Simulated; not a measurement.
**1 ML Cr on W(001), 2 substrate layers: which magnetic order is lowest**

Aim: find out whether 1 ML Cr on W(001), 2 substrate layers carries moments, and which collinear order costs least.

Calculated with an electronic-structure code; LDA; plane-wave spin-polarised DFT, collinear, PAW, relaxation of atoms; PAW set soft_1.

### Step 1. Starting point

The cell holds 3 atoms: 2 W and 1 Cr. Its edges and angles: a = 3.165 Å, b = 3.165 Å, c = 17.002 Å, α = 90.0°, β = 90.0°, γ = 90.0°. pseudomorphic film on a typed substrate lattice, hard-sphere layer spacings, unrelaxed, 14 A of vacuum. Vacuum lies along c.

### Step 2. A first, coarse relaxation

The free atoms are relaxed at fixed cell.

File input.yaml:

```yaml
crystal:
  lattice:
    - [3.16469, 0.0, 0.0]
    - [0.0, 3.16469, 0.0]
    - [0.0, 0.0, 17.002461]
  atoms:
    - { symbol: W, position: [0.0, 0.0, 0.411705] }
    - { symbol: W, position: [0.5, 0.5, 0.504771] }
    - { symbol: Cr, position: [0.0, 0.0, 0.588295], spin: 2.5 }
magnetization:
  spin_polarized: true
kpoints:
  mp_grid: { grid: [10, 10, 1] }
hamiltonian:
  xc: lda
  pseudopotentials: { kind: paw, paw: { folder: soft_1 }, xc_functional: pbe }
scf:
  occupations: { method: fermi_dirac, width: 0.05 }
  lower_state_search: "off"
relax:
  adjacent_minimum: "off"
  f_tol: 0.05
  max_steps: 40
```

The run is started by

```console
$ dft run input.yaml --threads 4 --pin off --max-ram 8192MiB --backend cpu --events-out ev --progress --plain --runs-dir out
```

Numbers of over 12 decimals in the logs are rounded to 6 here.

What it wrote:

```text
Engine: dft, aarch64-unknown-linux-gnu
Pseudopotentials: kind: paw
Pseudopotential: W, paw, valence charge 14, recommended cutoff 420 eV (normal), soft_1/W.paw
Pseudopotential: Cr, paw, valence charge 14, recommended cutoff 420 eV (normal), soft_1/Cr.paw
Functional definition: SPW92
  exchange = slater_x
  correlation = pw_c
Crystal: 3 atoms, lattice volume = 170.284 Å³
Basis set: ecut = 420 eV, 3345 PW (Γ)
Bands: 27, of which v1, the nominal top of the filled ones, is band 21 counted from 1 (20 counted from 0)
Symmetry: 8 space group operations
Space group: P4mm (ITA 99), of the structure as read, at distance tolerance 5.5e-5 Å
Magnetic group: BNS 99.163 (UNI 823), of the structure as read, at distance tolerance 5.5e-5 Å
k-points: 21 of 100
Non-local potential: W, projectors of the file, l = 0: 3, l = 1: 2, l = 2: 2, l = 3: 1
Non-local potential: Cr, projectors of the file, l = 0: 3, l = 1: 2, l = 2: 3, l = 3: 1
PAW form: soft (Blöchl's): semilocal exchange-correlation on the pseudo side does not see the compensation charge
PAW frozen core: W, regenerated for the run's functional, and the local potential with it (the file was generated under x = pbe(κ = 0.804, μ = 0.219515), c = pbe(β = 0.066725))
PAW frozen core: Cr, regenerated for the run's functional, and the local potential with it (the file was generated under x = pbe(κ = 0.804, μ = 0.219515), c = pbe(β = 0.066725))
PAW one-centre angular grid: W, 590 points (default); XC on 64 Gauss nodes
PAW one-centre angular grid: Cr, 590 points (default); XC on 64 Gauss nodes
Initial density: superposition of atomic densities (neutral atoms: chi_scale 0, normalization atom)
Starting moments: Σ|m| = 2.5 μB on 1 of 3 sites
Initial wavefunctions: pseudopotential atomic-orbital guess
Functional: x = slater, c = lda
SCF iter   1: F=—  HF=-23584.967939 eV  |F-HF|=—  |Δ(HF+E_count)|=         —  Δρ=1.19e-1 (↑1.19e-1 ↓3.59e-2)  dr2=9.89e1  dr2_m=3.38e0  M=0.768 μB ∫|m|=1.167 μB  β_m=0.30  ethr=3.10e-3  ⟨swp⟩=8.4  Hψ=5559  notcnv=0
preconditioner: auto → LDOS  [metal: Δε(μ)=0.027 eV  Ē_g=4.777 eV  σ=0.050 eV  W_gap=0.13  n_scr=30 (ndim 8)  ℏωp=12.1 eV  f_vac=0.588  D(μ)=4.49/eV (n_scr^D=30)]
spin=Collinear: LDOS preconditioning applied to the charge; magnetization (m = ρ↑ − ρ↓) channel mixes plain (no charge-response kernel on spin).
SCF iter   2: F=—  HF=-23580.693902 eV  |F-HF|=—  |Δ(HF+E_count)|=    4.27e0  Δρ=6.60e-2 (↑6.60e-2 ↓3.05e-2)  dr2=4.36e1  dr2_m=6.67e-1  M=1.316 μB ∫|m|=1.682 μB  β_m=0.30  ethr=3.10e-3  ⟨swp⟩=3.0  Hψ=2699  notcnv=0  defer=3
SCF iter   3: F=—  HF=-23578.868174 eV  |F-HF|=—  |Δ(HF+E_count)|=    1.83e0  Δρ=3.04e-2 (↑3.04e-2 ↓1.21e-2)  dr2=3.26e0  dr2_m=2.25e-1  M=2.235 μB ∫|m|=2.672 μB  β_m=1.00  ethr=3.10e-3  ⟨swp⟩=3.5  Hψ=3206  notcnv=0  defer=4
SCF iter   4: F=—  HF=-23578.799828 eV  |F-HF|=—  |Δ(HF+E_count)|=   6.83e-2  Δρ=1.93e-2 (↑1.93e-2 ↓1.16e-2)  dr2=4.11e0  dr2_m=3.65e-2  M=2.167 μB ∫|m|=2.685 μB  β_m=0.30  ethr=3.10e-3  ⟨swp⟩=2.5  Hψ=2460  notcnv=0  defer=2
SCF iter   5: F=—  HF=-23578.660334 eV  |F-HF|=—  |Δ(HF+E_count)|=   1.39e-1  Δρ=6.90e-3 (↑6.90e-3 ↓3.59e-3)  dr2=1.23e-1  dr2_m=3.27e-2  M=2.394 μB ∫|m|=2.973 μB  β_m=1.00  ethr=3.10e-3  ⟨swp⟩=2.4  Hψ=1651  notcnv=0  defer=2
SCF iter   6: F=—  HF=-23578.671795 eV  |F-HF|=—  |Δ(HF+E_count)|=   1.15e-2  Δρ=2.35e-3 (↑2.35e-3 ↓1.83e-3)  dr2=3.07e-2  dr2_m=5.53e-3  M=2.488 μB ∫|m|=3.123 μB  β_m=1.00  ethr=2.94e-4  ⟨swp⟩=2.5  Hψ=2042  notcnv=0  defer=4
SCF iter   7: F=—  HF=-23578.694721 eV  |F-HF|=—  |Δ(HF+E_count)|=   2.29e-2  Δρ=6.10e-3 (↑6.10e-3 ↓1.24e-3)  dr2=2.22e-1  dr2_m=1.04e-2  M=2.569 μB ∫|m|=3.248 μB  β_m=1.00  ethr=7.30e-5  ⟨swp⟩=2.0  Hψ=1695  notcnv=0  defer=4
[...]
SCF iter  17: F=—  HF=-23578.721421 eV  |F-HF|=—  |Δ(HF+E_count)|=   2.54e-4  Δρ=2.42e-4 (↑2.42e-4 ↓1.20e-4)  dr2=7.32e-5  dr2_m=5.06e-5  M=2.654 μB ∫|m|=3.406 μB  β_m=0.55  ethr=1.66e-8  ⟨swp⟩=3.1  Hψ=2962  notcnv=0
SCF iter  18: F=—  HF=-23578.721730 eV  |F-HF|=—  |Δ(HF+E_count)|=   3.09e-4  Δρ=1.67e-4 (↑1.67e-4 ↓1.16e-4)  dr2=3.98e-5  dr2_m=3.08e-5  M=2.661 μB ∫|m|=3.418 μB  β_m=0.82  ethr=1.66e-8  ⟨swp⟩=2.0  Hψ=3752  notcnv=0
iter 19 did not close the SCF: its close was put off for the exchange–correlation potential of the local minority spin (scf_convergence_deferred on its scf_iter line)
SCF iter  19: F=-23578.721726 eV  HF=-23578.721742 eV  |F-HF|=1.66e-5  |Δ(HF+E_count)|=   1.28e-5  Δρ=9.25e-5 (↑9.25e-5 ↓1.22e-5)  dr2=1.75e-5  dr2_m=3.44e-6  M=2.663 μB ∫|m|=3.423 μB  β_m=0.70  ethr=1.66e-8  ⟨swp⟩=3.5  Hψ=2611  notcnv=0
iter 20 did not close the SCF: its close was put off for an unfilled level that stood over its bar (scf_convergence_deferred on its scf_iter line)
SCF iter  20: F=-23578.721741 eV  HF=-23578.721741 eV  |F-HF|=3.09e-8  |Δ(HF+E_count)|=   1.16e-6  Δρ=6.86e-6 (↑6.14e-6 ↓6.86e-6)  dr2=9.17e-8  dr2_m=5.67e-8  M=2.662 μB ∫|m|=3.423 μB  β_m=0.85  ethr=1.66e-8  ⟨swp⟩=1.7  Hψ=3153  notcnv=0
iter 21 did not close the SCF: its close was put off for an unfilled level that stood over its bar (scf_convergence_deferred on its scf_iter line)
SCF iter  21: F=-23578.721741 eV  HF=-23578.721741 eV  |F-HF|=1.32e-9  |Δ(HF+E_count)|=   1.02e-7  Δρ=2.66e-6 (↑2.49e-6 ↓2.66e-6)  dr2=1.44e-8  dr2_m=8.95e-9  M=2.662 μB ∫|m|=3.423 μB  β_m=0.93  ethr=2.18e-10  ⟨swp⟩=1.0  Hψ=2874  notcnv=0
SCF iter  22: F=-23578.721741 eV  HF=-23578.721741 eV  |F-HF|=6.48e-9  |Δ(HF+E_count)|=   1.18e-8  Δρ=1.51e-6 (↑1.51e-6 ↓1.13e-6)  dr2=9.05e-9  dr2_m=1.87e-9  M=2.662 μB ∫|m|=3.423 μB  ethr=3.42e-11  ⟨swp⟩=1.0  Hψ=3286  notcnv=0
SCF 1 converged in 22 iterations: F = -23578.721741 eV  dr2 = 9.05e-9
[...]
relax step   1: F+E_penalty+E_count = -23578.72174142 eV  Δ(F+E_penalty+E_count) = +0.000e0 eV  max|allowed force component| = 2.633e0 eV/Å  Δτ_max = 0.0000 Å  (22 SCF iters, dr2 threshold 6.25e-5 eV, accepted)
[...]
relax step   2: F+E_penalty+E_count = -23579.11121199 eV  Δ(F+E_penalty+E_count) = -3.895e-1 eV  max|allowed force component| = 8.275e-1 eV/Å  Δτ_max = 0.1959 Å  (6 SCF iters, dr2 threshold 1.00e-4 eV, accepted)
[...]
relax step   4: F+E_penalty+E_count = -23579.14765498 eV  Δ(F+E_penalty+E_count) = -9.229e-3 eV  max|allowed force component| = 1.298e-1 eV/Å  Δτ_max = 0.0265 Å  (8 SCF iters, dr2 threshold 8.08e-6 eV, accepted)
[...]
relax step   5: F+E_penalty+E_count = -23579.14995351 eV  Δ(F+E_penalty+E_count) = -2.299e-3 eV  max|allowed force component| = 3.192e-2 eV/Å  Δτ_max = 0.0201 Å  (9 SCF iters, accepted)
SCF converged after 9 iterations
Magnetization: 2.2452 μB (22.1226 up, 19.8774 down)
Absolute magnetization: 2.6315 μB (∫|ρ↑−ρ↓|, with the PAW one-centre terms)
Spin contamination: 0.1682 ħ² per cell (⟨S²⟩ above its minimum at these occupations)
Per-site moments (μB) at R_I (Å): [(0.134256, 1.080614), (-0.130824, 1.056406), (1.963520, 1.056406)]
Free energy (F): -23579.149954 eV
Harris-Foulkes:  -23579.149954 eV  (|F-HF|=4.87e-9)
Internal energy: -23579.113662 eV  (E = F + TS)
E sigma→0 (E₀):  -23579.131808 eV
Entropy (-TS):   -0.036291 eV (-12.097 meV/atom)
Fermi energy:    2.223024 eV
--- Per-component energies (eV) ---
  E_band       = -1099.297764
  E_kinetic    = 1146.201020
  E_local      = -29070.180062  (includes V_loc(G=0)·N_el)
  E_nonlocal   = 13.483286
  E_hartree    = 14013.386990
  E_xc         = -642.145501
  E_vxc        = -604.093096  (∫ρ·V_xc dr)
  E_paw        = -17817.119830  (= ΣΔE_a)
  E_vpaw       = -611.471184  (= ΣTr[D̂ρ^β])
  E_aug_tail   = 0.001099  (compensation charges beyond the density's cutoff)
  E_ewald      = 8776.327711
  E_core_change = 0.931624  (= ΣΔE_core)
  E_smearing   = -0.036291  (= −TS)
  E_closure    = -0.000000  (closes the sum)
  Σ components = -23579.149954   (vs F -23579.149954, Δ=0.00e0)
--- Forces (eV/Å), atoms counted from 1 ---
  atom   1  W      0.00000000     0.00000000     0.03194486
  atom   2  W      0.00000000     0.00000000    -0.00701200
  atom   3  Cr     0.00000000     0.00000000    -0.02484982
  max |Σ_I F_I| component: 8.30e-5 eV/Å
--- Relaxed structure (5 steps of the walk, 5 accepted, 0 SCFs on fresh bases) ---
  F+E_penalty+E_count = -23579.14995351 eV   max|allowed force component| = 3.192e-2 eV/Å
  atoms:
    - { symbol: W, position: [0, 0.0, 0.423289] }
    - { symbol: W, position: [0.5, 0.5, 0.504117] }
    - { symbol: Cr, position: [0, 0.0, 0.577365] }
```

Elapsed: 21 s, on 4 threads of Arm Neoverse V1, shared host; peak memory 0.5 GiB; 81 s of CPU time.

Step by step:

```csv
step,energy less that of the first step (eV),largest force component (eV/Å)
1,0.0000,2.6330
2,-0.3895,0.8275
3,-0.4167,0.2860
4,-0.4259,0.1298
5,-0.4282,0.0319
```

Forces are held to the 8 operations that the run works with; a distortion that breaks them can't arise in this run.

The atoms that moved most (Å):

```csv
atom,dx,dy,dz,length
W1,0.000,0.000,0.197,0.197
Cr3,0.000,0.000,-0.186,0.186
W2,0.000,0.000,-0.011,0.011
```

Final coordinates:

```xyz
3
Lattice="3.1647 0.0000 0.0000 0.0000 3.1647 0.0000 0.0000 0.0000 17.0025" Properties=species:S:1:pos:R:3
W     0.0000    0.0000    7.1970
W     1.5823    1.5823    8.5712
Cr    0.0000    0.0000    9.8166
```

The relaxation ends 143 meV an atom lower, with a largest force component of 0.032 eV/Å.

### Step 3. Relaxation

Starting from the last geometry, the atoms are relaxed further.

input.yaml, the sections that differ from step 2:

```yaml
crystal:
  lattice:
    - [3.16469, 0.0, 0.0]
    - [0.0, 3.16469, 0.0]
    - [0.0, 0.0, 17.002461]
  atoms:
    - { symbol: W, position: [0.0, 0.0, 0.42328903] }
    - { symbol: W, position: [0.5, 0.5, 0.50411698] }
    - { symbol: Cr, position: [0.0, 0.0, 0.57736498], spin: 2.5 }
kpoints:
  mp_grid: { grid: [14, 14, 1] }
relax:
  adjacent_minimum: "off"
  f_tol: 0.01
  max_steps: 60
# magnetization, hamiltonian, scf: as in step 2
```

What it wrote:

```text
[...]
Crystal: 3 atoms, lattice volume = 170.284 Å³
Basis set: ecut = 420 eV, 3345 PW (Γ)
Bands: 27, of which v1, the nominal top of the filled ones, is band 21 counted from 1 (20 counted from 0)
Symmetry: 8 space group operations
[...]
k-points: 36 of 196
[...]
Starting moments: Σ|m| = 2.5 μB on 1 of 3 sites
[...]
SCF iter   1: F=—  HF=-23585.373676 eV  |F-HF|=—  |Δ(HF+E_count)|=         —  Δρ=1.14e-1 (↑1.14e-1 ↓3.32e-2)  dr2=7.95e1  dr2_m=3.37e0  M=0.837 μB ∫|m|=1.086 μB  β_m=0.30  ethr=3.10e-3  ⟨swp⟩=8.8  Hψ=10718  notcnv=0
[...]
SCF iter   9: F=—  HF=-23579.150650 eV  |F-HF|=—  |Δ(HF+E_count)|=   2.13e-3  Δρ=2.36e-4 (↑2.23e-4 ↓2.36e-4)  dr2=6.28e-5  dr2_m=6.80e-5  M=2.340 μB ∫|m|=2.688 μB  β_m=0.30  ethr=4.65e-6  ⟨swp⟩=1.9  Hψ=2202  notcnv=0  defer=7
[...]
spin-set hold released at iteration 9 (site moments contracting): the magnetisation degrees of freedom join the quasi-Newton model from the next iteration; the mixer history was flushed
SCF iter  10: F=—  HF=-23579.152070 eV  |F-HF|=—  |Δ(HF+E_count)|=   1.42e-3  Δρ=3.76e-4 (↑3.76e-4 ↓2.99e-4)  dr2=5.65e-5  dr2_m=1.72e-4  M=2.347 μB ∫|m|=2.697 μB  β_m=0.58  ethr=1.50e-7  ⟨swp⟩=2.6  Hψ=3492  notcnv=0  defer=7
[...]
SCF iter  16: F=-23579.153861 eV  HF=-23579.153861 eV  |F-HF|=1.11e-9  |Δ(HF+E_count)|=   1.82e-8  Δρ=1.49e-6 (↑1.49e-6 ↓1.16e-6)  dr2=5.94e-9  dr2_m=2.15e-9  M=2.385 μB ∫|m|=2.751 μB  ethr=4.36e-10  ⟨swp⟩=1.6  Hψ=4881  notcnv=0
SCF 1 converged in 16 iterations: F = -23579.153861 eV  dr2 = 5.94e-9
[...]
relax step   1: F+E_penalty+E_count = -23579.15386091 eV  Δ(F+E_penalty+E_count) = +0.000e0 eV  max|allowed force component| = 3.020e-2 eV/Å  Δτ_max = 0.0000 Å  (16 SCF iters, dr2 threshold 2.50e-6 eV, accepted)
[...]
relax step   2: F+E_penalty+E_count = -23579.15393944 eV  Δ(F+E_penalty+E_count) = -7.853e-5 eV  max|allowed force component| = 1.333e-2 eV/Å  Δτ_max = 0.0021 Å  (6 SCF iters, accepted)
[...]
relax step   4: F+E_penalty+E_count = -23579.15395600 eV  Δ(F+E_penalty+E_count) = -3.796e-6 eV  max|allowed force component| = 7.046e-4 eV/Å  Δτ_max = 0.0006 Å  (4 SCF iters, accepted)
NSCF: frozen V_eff on 36 k-points
[...]
SCF converged after 4 iterations
Magnetization: 2.4068 μB (22.2034 up, 19.7966 down)
Absolute magnetization: 2.7806 μB (∫|ρ↑−ρ↓|, with the PAW one-centre terms)
[...]
Per-site moments (μB) at R_I (Å): [(0.169314, 1.082647), (-0.131956, 1.057696), (2.030073, 1.057696)]
Free energy (F): -23579.153956 eV
[...]
Internal energy: -23579.121069 eV  (E = F + TS)
E sigma→0 (E₀):  -23579.137513 eV
Entropy (-TS):   -0.032887 eV (-10.962 meV/atom)
Fermi energy:    2.223379 eV
[...]
--- Forces (eV/Å), atoms counted from 1 ---
  atom   1  W      0.00000000     0.00000000    -0.00070086
  atom   2  W      0.00000000     0.00000000     0.00059779
  atom   3  Cr     0.00000000     0.00000000     0.00011430
  max |Σ_I F_I| component: 1.12e-5 eV/Å
--- Band table (eV; the first three rows and the last of 72) ---
  k-point 0 ↑: bands = [... 17 lower, 0.5336, 1.1434, 1.1434, 1.5664, 1.8218, 1.8218, 2.0721, 2.8135, ... 2 higher]
  k-point 1 ↑: bands = [... 17 lower, 0.3591, 0.9377, 1.1724, 1.6820, 1.7745, 1.9930, 2.1464, 2.7681, ... 2 higher]
  k-point 2 ↑: bands = [... 17 lower, 0.2448, 0.6270, 0.9837, 1.7873, 1.9389, 2.0424, 2.5505, 2.7338, ... 2 higher]
  k-point 35 ↓: bands = [... 17 lower, 0.7965, 1.3642, 3.2652, 3.4208, 3.4208, 4.2132, 4.4727, 4.6083, ... 2 higher]
--- Relaxed structure (4 steps of the walk, 4 accepted, 0 SCFs on fresh bases) ---
  F+E_penalty+E_count = -23579.15395600 eV   max|allowed force component| = 7.046e-4 eV/Å
  atoms:
    - { symbol: W, position: [0, 0.0, 0.423222] }
    - { symbol: W, position: [0.5, 0.5, 0.503962] }
    - { symbol: Cr, position: [0, 0.0, 0.577587] }
```

Elapsed: 27 s, on 4 threads; peak memory 0.59 GiB; 1.7 min of CPU time.

No atom moved by 0.005 Å in the relaxation.

### Step 4. Run 1 (ferro +)

The density is converged from the given moments; the state reached depends on that start.

All moments start parallel, the simplest order.

input.yaml, the sections that differ from step 3:

```yaml
crystal:
  lattice:
    - [3.16469, 0.0, 0.0]
    - [0.0, 3.16469, 0.0]
    - [0.0, 0.0, 17.002461]
  atoms:
    - { symbol: W, position: [0.0, 0.0, 0.42322154] }
    - { symbol: W, position: [0.5, 0.5, 0.50396203] }
    - { symbol: Cr, position: [0.0, 0.0, 0.57758742], spin: 2.5 }
checkpoint:
  write: ground.run
  compress: false
  write_wavefunctions: false
  write_every: 100000
# magnetization, kpoints, hamiltonian, scf: as in step 3
# relax: removed
```

What it wrote:

```text
[...]
Crystal: 3 atoms, lattice volume = 170.284 Å³
Basis set: ecut = 420 eV, 3345 PW (Γ)
Bands: 27, of which v1, the nominal top of the filled ones, is band 21 counted from 1 (20 counted from 0)
Symmetry: 8 space group operations
[...]
k-points: 36 of 196
[...]
Starting moments: Σ|m| = 2.5 μB on 1 of 3 sites
[...]
SCF iter   1: F=—  HF=-23585.397160 eV  |F-HF|=—  |Δ(HF+E_count)|=         —  Δρ=1.15e-1 (↑1.15e-1 ↓3.33e-2)  dr2=8.05e1  dr2_m=3.39e0  M=0.831 μB ∫|m|=1.083 μB  β_m=0.30  ethr=3.10e-3  ⟨swp⟩=8.8  Hψ=10715  notcnv=0
[...]
SCF iter  22: F=-23579.153956 eV  HF=-23579.153956 eV  |F-HF|=6.18e-11  |Δ(HF+E_count)|=  1.06e-10  Δρ=8.88e-8 (↑8.88e-8 ↓7.68e-8)  dr2=5.27e-11  dr2_m=8.01e-12  M=2.407 μB ∫|m|=2.778 μB  ethr=1.04e-12  ⟨swp⟩=1.0  Hψ=4845  notcnv=0
SCF 1 converged in 22 iterations: F = -23579.153956 eV  dr2 = 5.27e-11
[...]
SCF converged after 22 iterations
an eigenvalue changed by more than its tolerance at an iteration that met the thresholds in force, so the SCF went on 4 times, its first undamped step at iteration 18: the last check found none over its tolerance
Magnetization: 2.4067 μB (22.2034 up, 19.7966 down)
Absolute magnetization: 2.7804 μB (∫|ρ↑−ρ↓|, with the PAW one-centre terms)
[...]
Per-site moments (μB) at R_I (Å): [(0.169313, 1.082647), (-0.131932, 1.057696), (2.029958, 1.057696)]
Free energy (F): -23579.153956 eV
[...]
Internal energy: -23579.121067 eV  (E = F + TS)
E sigma→0 (E₀):  -23579.137512 eV
Entropy (-TS):   -0.032889 eV (-10.963 meV/atom)
Fermi energy:    2.223352 eV
[...]
```

Run time: 16 s. Hardware: 4 threads; peak memory 0.55 GiB.

Site moment by atom:

```csv
atom,site moment (μB)
W1,0.17
W2,-0.13
Cr3,2.03
```

The run ends ferromagnetic, with moments up to 2.03 μB.

[end of part 1 of 2]

[Logs and program files are shortened in this print: banners, set-up blocks, solver, clock and traceback lines can be left out without a mark of their own.]

[Logs are printed without paths, hosts, clocks, repeated set-up lines and the standing remarks that a program may print on its own settings, such as how far it seeks lower states.]

[Hosts, paths, dates, database ids (printed as entryN), source tags and the programs' standing remarks are cut or masked in the printed files.]

[Where a cell is said to come from a database of computed structures, the database is the Materials Project.]
